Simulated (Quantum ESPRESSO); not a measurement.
# Wannier-interpolated electron–phonon scattering in Sc (P6_3/mmc), part 3 of 5

How strongly do phonons scatter the electrons of Sc (P6_3/mmc), and how dense must the meshes be?

Quantum ESPRESSO 7.5; DFT PBE, scalar-relativistic, plane waves, PseudoDojo 0.4.1 norm-conserving pseudopotentials.

So far. Step 3 (Ground state): The Fermi level lies at 9.260 eV and the pressure is -0.0053 GPa. Step 4 (Phonons on the coarse mesh): The lowest mode off the zone centre lies at 94.9 cm⁻¹ and the highest of all solved modes at 230 cm⁻¹, so the solved wavevectors are stable. The acoustic modes at the centre lie within 17 cm⁻¹ of zero before the sum rule is imposed.

**7. Wannier functions and couplings**

Projections Sc s, p, d start 18 Wannier functions; states up to 2.5 eV over the Fermi level are frozen, and the projected functions are kept without the localisation step. Hamiltonian, force constants and couplings go to real space.

epw1.in

```
--
&inputepw
   prefix = 'x'
   outdir = './tmp'
   dvscf_dir = './save'
   elph = .true.
   etf_mem = 1
   nbndsub = 18
   bands_skipped = 'exclude_bands = 1-8'
   use_ws = .true.
   vme = 'wannier'
   asr_typ = 'crystal'
   nk1 = 9
   nk2 = 9
   nk3 = 6
   nq1 = 3
   nq2 = 3
   nq3 = 2
   amass(1) = 44.9559
   epwwrite = .true.
   epwread = .false.
   wannierize = .true.
   num_iter = 0
   dis_win_max = 47.77
   dis_froz_max = 11.76
   proj(1) = 'Sc:s;p;d'
   wdata(1) = 'dis_num_iter = 600'
   wdata(2) = 'guiding_centres = .true.'
   wdata(3) = 'num_print_cycles = 50'
   wdata(4) = 'dis_mix_ratio = 0.7'
   band_plot = .true.
   filkf = 'path.dat'
   filqf = 'path.dat'
   fsthick = 100.0
   efermi_read = .true.
   fermi_energy = 9.2598
/
```

On the command line:

```bash
OMP_NUM_THREADS=1 mpirun -n 8 epw.x -nk 8 -in epw1.in > epw1.out
```

Log:

```text
[the first part of the log is left out]
     Number of WS vectors for phonons       47
     Number of WS vectors for electron-phonon       47
     Maximum number of cores for efficient parallelization       94
     Inside velocity step 1
     Velocity matrix elements calculated
     Writing Hamiltonian, Dynamical matrix and EP vertex in Wann rep to file
     ===================================================================
     Memory usage:  VmHWM =       529Mb
                   VmPeak =      1001Mb
     ===================================================================
     Using q-mesh file: path.dat
     WARNING: q-point weigths do not add up to 1 [loadqmesh_serial]
     Size of q point mesh for interpolation:         40
     Using k-mesh file: path.dat
     WARNING: k-point weigths do not add up to 1 [loadkmesh_para]
     Size of k point mesh for interpolation:         40
     Fermi energy coarse grid =   9.259818 eV
     ===================================================================
     Fermi energy is read from the input file: Ef =   9.259800 eV
     ===================================================================
     Skipping    8 occupied bands:
     The Fermi level will be determined with   6.00000 electrons
              ibndmin =     1  ebndmin =     4.135 eV
              ibndmax =    18  ebndmax =    31.227 eV
     Number of ep-matrix elements per pool :         9720 ~=   75.94 Kb (@ 8 bytes/ DP)
     We only need to compute       40 q-points
     ===================================================================
     Memory usage:  VmHWM =       529Mb
                   VmPeak =      1001Mb
     ===================================================================
```

Wall time 14 min (8 MPI ranks of Arm Neoverse V2, shared host).

This step gave:

- r.m.s. error of the interpolated bands from 2 eV under to 1 eV over the Fermi level: 0.6 meV
- largest error in that range: 1.7 meV
- lowest interpolated frequency on the path: 0 cm⁻¹

Electronic bands along the path, in eV, zero at the Fermi level; # counts the bands kept:

| point | #1 | #2 | #3 | #4 | #5 | #6 |
| --- | --- | --- | --- | --- | --- | --- |
| Γ | -5.12 | -1.63 | 0.61 | 1.59 | 1.59 | 1.86 |
| 0.44 of the way | -4.11 | -0.91 | -0.05 | 0.58 | 1.56 | 1.80 |
| M | -1.62 | -1.06 | -0.67 | -0.35 | 1.30 | 1.34 |
| 0.40 of the way | -1.41 | -0.90 | -0.61 | -0.41 | 1.21 | 1.23 |
| K | -0.71 | -0.71 | -0.61 | -0.48 | 1.02 | 1.02 |
| 0.45 of the way | -3.19 | -0.48 | -0.33 | 0.06 | 1.29 | 1.47 |
| Γ | -5.12 | -1.63 | 0.61 | 1.59 | 1.59 | 1.86 |
| 0.60 of the way | -4.53 | -2.47 | 0.61 | 1.45 | 1.45 | 1.48 |
| A | -3.58 | -3.58 | 0.98 | 0.98 | 1.51 | 1.51 |
| 0.56 of the way | -2.35 | -2.35 | 0.35 | 0.35 | 1.18 | 1.18 |
| L | -1.47 | -1.47 | 0.07 | 0.07 | 1.28 | 1.28 |

The same for Wannier interpolation:

| point | #1 | #2 | #3 | #4 | #5 | #6 |
| --- | --- | --- | --- | --- | --- | --- |
| Γ | -5.12 | -1.63 | 0.61 | 1.59 | 1.59 | 1.86 |
| M | -1.62 | -1.05 | -0.67 | -0.34 | 1.30 | 1.34 |
| K | -0.71 | -0.71 | -0.61 | -0.48 | 1.02 | 1.02 |
| Γ | -5.12 | -1.63 | 0.61 | 1.59 | 1.59 | 1.86 |
| A | -3.58 | -3.58 | 0.98 | 0.98 | 1.51 | 1.51 |
| L | -1.47 | -1.47 | 0.07 | 0.07 | 1.27 | 1.27 |

The phonon branches at the labelled points (cm⁻¹):

| point | branch 1 | branch 2 | branch 3 | branch 4 | branch 5 | branch 6 |
| --- | --- | --- | --- | --- | --- | --- |
| Γ | 0 | 0 | 0 | 136 | 136 | 230 |
| 0.44 of the way | 78 | 82 | 133 | 167 | 173 | 227 |
| M | 112 | 136 | 194 | 201 | 212 | 215 |
| 0.40 of the way | 130 | 144 | 186 | 204 | 206 | 212 |
| K | 169 | 169 | 177 | 177 | 202 | 207 |
| 0.45 of the way | 108 | 126 | 149 | 187 | 192 | 221 |
| Γ | 0 | 0 | 0 | 136 | 136 | 230 |
| 0.60 of the way | 59 | 59 | 102 | 120 | 120 | 203 |
| A | 93 | 93 | 93 | 93 | 160 | 160 |
| 0.56 of the way | 132 | 132 | 135 | 135 | 181 | 181 |
| L | 128 | 128 | 155 | 155 | 209 | 209 |

The phonon branches as a text plot (rows in cm⁻¹):

```
    225 |*********                  ***********
    215 |         ********        **           *
    206 |         **   ***********              **           ****
    196 |        *******  *     * ***                       *
    186 |       ****    ** ** **    *             *
    177 |     ****        ****       **                   **
    167 |     **           ******      *                **
    158 |    *  *         ***   ****    *          *****       **
    148 |  **           ***     **  *    **                 ***
    139 |**          ***         *** **    ****           **
    129 |     **    *   **          *          *  *      ********
    120 |         **   *          **   *        **      *
    110 |        ******             ***           *   ***
    100 |    *   *                              **   ***
     91 |       *                    ****          **
     81 |     **                                  *
     72 |  **                          **      *
     62 |    *                           **     **
     53 |                               *
     43 |  **                            **    *
     33 | *                              *** **
     24 | *                                * **
     14 |                                  *
      5 |*                                  *
         Γ            M      K              Γ      A            L
```

Near the Fermi level the interpolated bands miss those of pw.x by 1 meV r.m.s. and 2 meV at most, each level matched to the nearest interpolated one; the r.m.s. value is under the 60 meV set for going on.

**8. Coupling and Tc: fine k 16×16×8, q 8×8×4, width 0.15 eV, window 0.61 eV**

The couplings are interpolated to a fine mesh near the Fermi level; their sum gives α²F and λ, and the linearised gap equation gives Tc.

a2f-1.in

```
--
&inputepw
   prefix = 'x'
   outdir = './tmp'
   dvscf_dir = './save'
   elph = .true.
   etf_mem = 1
   nbndsub = 18
   bands_skipped = 'exclude_bands = 1-8'
   use_ws = .true.
   vme = 'wannier'
   asr_typ = 'crystal'
   nk1 = 9
   nk2 = 9
   nk3 = 6
   nq1 = 3
   nq2 = 3
   nq3 = 2
   amass(1) = 44.9559
   epwwrite = .false.
   epwread = .true.
   wannierize = .false.
   nkf1 = 16
   nkf2 = 16
   nkf3 = 8
   nqf1 = 8
   nqf2 = 8
   nqf3 = 4
   mp_mesh_k = .true.
   ephwrite = .true.
   eliashberg = .true.
   liso = .true.
   limag = .true.
   tc_linear = .true.
   tc_linear_solver = 'lapack'
   fsthick = 0.61
   degaussw = 0.15
   degaussq = 0.5
   nqstep = 500
   muc = 0.13
   wscut = 0.3
   nsiter = 500
   nstemp = 7
   temps = 0.5 1.0 2.0 4.0 8.0 16.0 32.0
/
```

On the command line:

```bash
OMP_NUM_THREADS=1 mpirun -n 8 epw.x -nk 8 -in a2f-1.in > a2f-1.out
```

Log:

```text
[the first part of the log is left out]
            Electron smearing (eV) =    0.150000000000000D+00
                 Fermi window (eV) =    0.610000000000000D+00
     Finish writing .ephmat files
     ===================================================================
     Memory usage:  VmHWM =       125Mb
                   VmPeak =       602Mb
     ===================================================================
     Finish writing dos file x.dos
     Finish writing phdos files x.phdos and x.phdos_proj
     ===================================================================
     Solve isotropic Eliashberg equations
     ===================================================================
     Finish reading freq file
                  Fermi level (eV) =     9.2599332944E+00
     DOS(states/spin/eV/Unit Cell) =     2.1627851491E+00
            Electron smearing (eV) =     1.5000000000E-01
                 Fermi window (eV) =     6.1000000000E-01
     Nr irreducible k-points within the Fermi shell =       141 out of       150
           6 bands within the Fermi window
     Finish reading egnv file
     Max nr of q-points =       254
     Finish reading ikmap files
     Start reading .ephmat files
     Finish reading .ephmat files
     a2f file is not found to estimate initial gap: calculating a2f files
     Finish reading a2f file
     Electron-phonon coupling strength =    0.5062950
     Estimated Tc using McMillan expression =   1.5829 K for muc =   0.1300
     Estimated Tc using Allen-Dynes modified McMillan expression =   1.6120 K
     Estimated Tc using SISSO machine learning model =   1.6571 K
     Estimated w_log =  17.4551 meV
     Estimated BCS superconducting gap using McMillan Tc =   0.2401 meV
     WARNING WARNING WARNING
     The code may crash since tempsmax =   32.000 K is larger than McMillan Tc =     1.583 K
     Start: Solving (isotropic) linearized Eliashberg equation with solver = lapack
     For the first Temp.    0.50  K
       Total number of frequency points nsiw(     1) =   1108
       Cutoff frequency wscut =     0.3001
     Superconducting transition temp. Tc is the one which has Max. eigenvalue close to 1
      -----------------------------------------------------------------
             Temp.       Max.         nsiw     wscut    Nr. of iters
             (K)       eigenvalue    (itemp)   (eV)      to Converge
      -----------------------------------------------------------------
             0.50      1.6067477     1108      0.3001        1
             1.00      1.3519051      554      0.3002        1
             2.00      1.0991541      277      0.3005        1
             4.00      0.8497230      139      0.3021        1
             8.00      0.6046274       69      0.3010        1
            16.00      0.3694573       35      0.3075        1
            32.00      0.1614354       17      0.3032        1
      -----------------------------------------------------------------
     Finish: Solving (isotropic) linearized Eliashberg equation
```

It took 88 s on 8 MPI ranks.

Numbers from this step:

- coupling constant λ: 0.5063
- log mean phonon energy ħω_log: 17.46 meV
- density of states at the Fermi level: 2.163 states/eV a spin and cell
- Fermi level on the fine mesh: 9.260 eV

The a2F has structure finer than the step of the table below, so its rows give means over 1 meV, whole bins alone (the curve runs from 0.063 to 31.1 meV). Peaks (meV: height): 14.6: 0.451, 20.1: 0.392, 21.8: 0.330, 25.6: 0.593.

A2F against phonon energy; means over each step:

| phonon energy (meV) | a2F |
| --- | --- |
| 3 | 0 |
| 4 | 7.6e-5 |
| 5 | 0.00801 |
| 6 | 0.0184 |
| 7 | 0.00354 |
| 8 | 0.00688 |
| 9 | 0.0382 |
| 10 | 0.0429 |
| 11 | 0.0684 |
| 12 | 0.0969 |
| 13 | 0.183 |
| 14 | 0.355 |
| 15 | 0.382 |
| 16 | 0.262 |
| 17 | 0.207 |
| 18 | 0.236 |
| 19 | 0.236 |
| 20 | 0.360 |
| 21 | 0.288 |
| 22 | 0.317 |
| 23 | 0.278 |
| 24 | 0.266 |
| 25 | 0.448 |
| 26 | 0.429 |
| 27 | 0.0510 |
| 28 | 0.0268 |
| 29 | 0.00740 |
| 30 | 1.7e-5 |

λ = 0.506 and ħω_log = 17.5 meV. The eigenvalue passes 1 near 2.6 K.

**9. Resistivity: fine k 20×20×10, q 10×10×5, adaptive width, window 0.32 eV**

The Boltzmann equation is solved by iteration on a fine mesh; only states within the window around the Fermi level enter.

bte-1.in

```
--
&inputepw
   prefix = 'x'
   outdir = './tmp'
   dvscf_dir = './save'
   elph = .true.
   etf_mem = 1
   nbndsub = 18
   bands_skipped = 'exclude_bands = 1-8'
   use_ws = .true.
   vme = 'wannier'
   asr_typ = 'crystal'
   nk1 = 9
   nk2 = 9
   nk3 = 6
   nq1 = 3
   nq2 = 3
   nq3 = 2
   amass(1) = 44.9559
   epwwrite = .false.
   epwread = .true.
   wannierize = .false.
   nkf1 = 20
   nkf2 = 20
   nkf3 = 10
   nqf1 = 10
   nqf2 = 10
   nqf3 = 5
   mp_mesh_k = .true.
   scattering = .true.
   iterative_bte = .true.
   epmatkqread = .false.
   assume_metal = .true.
   int_mob = .false.
   carrier = .false.
   ngaussw = -99
   mob_maxiter = 200
   broyden_beta = 0.7
   fsthick = 0.32
   degaussw = 0.0
   nstemp = 6
   temps = 150 200 273 300 400 500
   restart = .false.
   selecqread = .false.
/
```

On the command line:

```bash
OMP_NUM_THREADS=1 mpirun -n 8 epw.x -nk 8 -in bte-1.in > bte-1.out
```

Log:

```text
[the first part of the log is left out]
     =============================================================================================
     Start solving iterative Boltzmann Transport Equation
     =============================================================================================
     Iteration number:         1
     =============================================================================================
       Temp     Fermi        DOS        Population SR                 Conductivity
        [K]      [eV]    [states/Ry] [carriers per cell]               [Ohm.cm]^-1
     =============================================================================================
      150.000   9.2583   0.12876E+02  -0.19845E-14    0.212785E+05    0.370300E-03    0.000000E+00
                                      -0.41633E-15    0.370300E-03    0.212785E+05    0.000000E+00
                                       0.00000E+00    0.000000E+00    0.000000E+00    0.755753E+05
      200.000   9.2594   0.14835E+02  -0.41078E-14    0.169876E+05    0.295627E-03    0.000000E+00
                                       0.94368E-15    0.295627E-03    0.169876E+05    0.000000E+00
                                       0.00000E+00    0.000000E+00    0.000000E+00    0.551402E+05
      273.000   9.2602   0.14880E+02   0.43854E-14    0.132750E+05    0.231019E-03    0.000000E+00
                                      -0.11103E-15    0.231019E-03    0.132750E+05    0.000000E+00
                                       0.00000E+00    0.000000E+00    0.000000E+00    0.387756E+05
      300.000   9.2603   0.14804E+02   0.27754E-15    0.123071E+05    0.214174E-03    0.000000E+00
                                      -0.11102E-14    0.214174E-03    0.123071E+05    0.000000E+00
                                       0.00000E+00    0.000000E+00    0.000000E+00    0.347978E+05
      400.000   9.2603   0.14842E+02  -0.27767E-15    0.970137E+04    0.168828E-03    0.000000E+00
                                       0.33307E-15    0.168828E-03    0.970137E+04    0.000000E+00
                                       0.00000E+00    0.000000E+00    0.000000E+00    0.249220E+05
      500.000   9.2597   0.14952E+02  -0.27723E-15    0.798171E+04    0.138902E-03    0.000000E+00
                                      -0.55721E-16    0.138902E-03    0.798172E+04    0.000000E+00
                                       0.00000E+00    0.000000E+00    0.000000E+00    0.192015E+05
                                                      0.755753E+05    Max error
     [...]
     Iteration number:        18
     =============================================================================================
       Temp     Fermi        DOS        Population SR                 Conductivity
        [K]      [eV]    [states/Ry] [carriers per cell]               [Ohm.cm]^-1
     =============================================================================================
      150.000   9.2583   0.12876E+02  -0.19332E-13    0.217785E+05    0.378999E-03    0.000000E+00
                                       0.31364E-14    0.378999E-03    0.217785E+05    0.000000E+00
                                       0.00000E+00    0.000000E+00    0.000000E+00    0.776185E+05
      200.000   9.2594   0.14835E+02  -0.35527E-14    0.173761E+05    0.302388E-03    0.000000E+00
                                       0.22760E-14    0.302388E-03    0.173761E+05    0.000000E+00
                                       0.00000E+00    0.000000E+00    0.000000E+00    0.566375E+05
      273.000   9.2602   0.14880E+02  -0.47184E-14    0.135704E+05    0.236158E-03    0.000000E+00
                                      -0.33307E-15    0.236158E-03    0.135704E+05    0.000000E+00
                                       0.00000E+00    0.000000E+00    0.000000E+00    0.398366E+05
      300.000   9.2603   0.14804E+02   0.16653E-15    0.125793E+05    0.218911E-03    0.000000E+00
                                      -0.55511E-15    0.218911E-03    0.125793E+05    0.000000E+00
                                       0.00000E+00    0.000000E+00    0.000000E+00    0.357527E+05
      400.000   9.2603   0.14842E+02   0.55497E-16    0.991598E+04    0.172563E-03    0.000000E+00
                                       0.11105E-15    0.172563E-03    0.991598E+04    0.000000E+00
                                       0.00000E+00    0.000000E+00    0.000000E+00    0.256118E+05
      500.000   9.2597   0.14952E+02  -0.72163E-15    0.816351E+04    0.142065E-03    0.000000E+00
                                      -0.38858E-15    0.142065E-03    0.816351E+04    0.000000E+00
                                       0.00000E+00    0.000000E+00    0.000000E+00    0.197353E+05
                                                      0.450033E-06    Max error
```

It took 2.4 min on 8 MPI ranks; 19 min of CPU time.

Numbers from this step:

| Item | Value |
| --- | --- |
| iterations | 18 |
| resistivity at 300 K | 62.32 μΩ cm |

Resistivity, by row:

| T (K) | rho_xx (μΩ cm) | rho_yy | rho_zz | relaxation-time approximation, mean of the axes (μΩ cm) |
| --- | --- | --- | --- | --- |
| 150 | 45.92 | 45.92 | 12.88 | 31.7 |
| 200 | 57.55 | 57.55 | 17.66 | 40.28 |
| 273 | 73.69 | 73.69 | 25.1 | 52.45 |
| 300 | 79.5 | 79.5 | 27.97 | 56.88 |
| 400 | 100.8 | 100.8 | 39.04 | 73.34 |
| 500 | 122.5 | 122.5 | 50.67 | 90.07 |

ρ(300 K) = 62.3 μΩ cm, mean of the axes; the relaxation-time start gave 56.9. One mesh does not show convergence.

[end of part 3 of 5]

[The logs of pw.x and epw.x are selected lines.]

[Logs are printed without paths, hosts, clocks, repeated set-up lines and the standing remarks that a program may print on its own settings, such as how far it seeks lower states.]

[Hosts, paths, dates, database ids (printed as entryN), source tags and the programs' standing remarks are cut or masked in the printed files.]
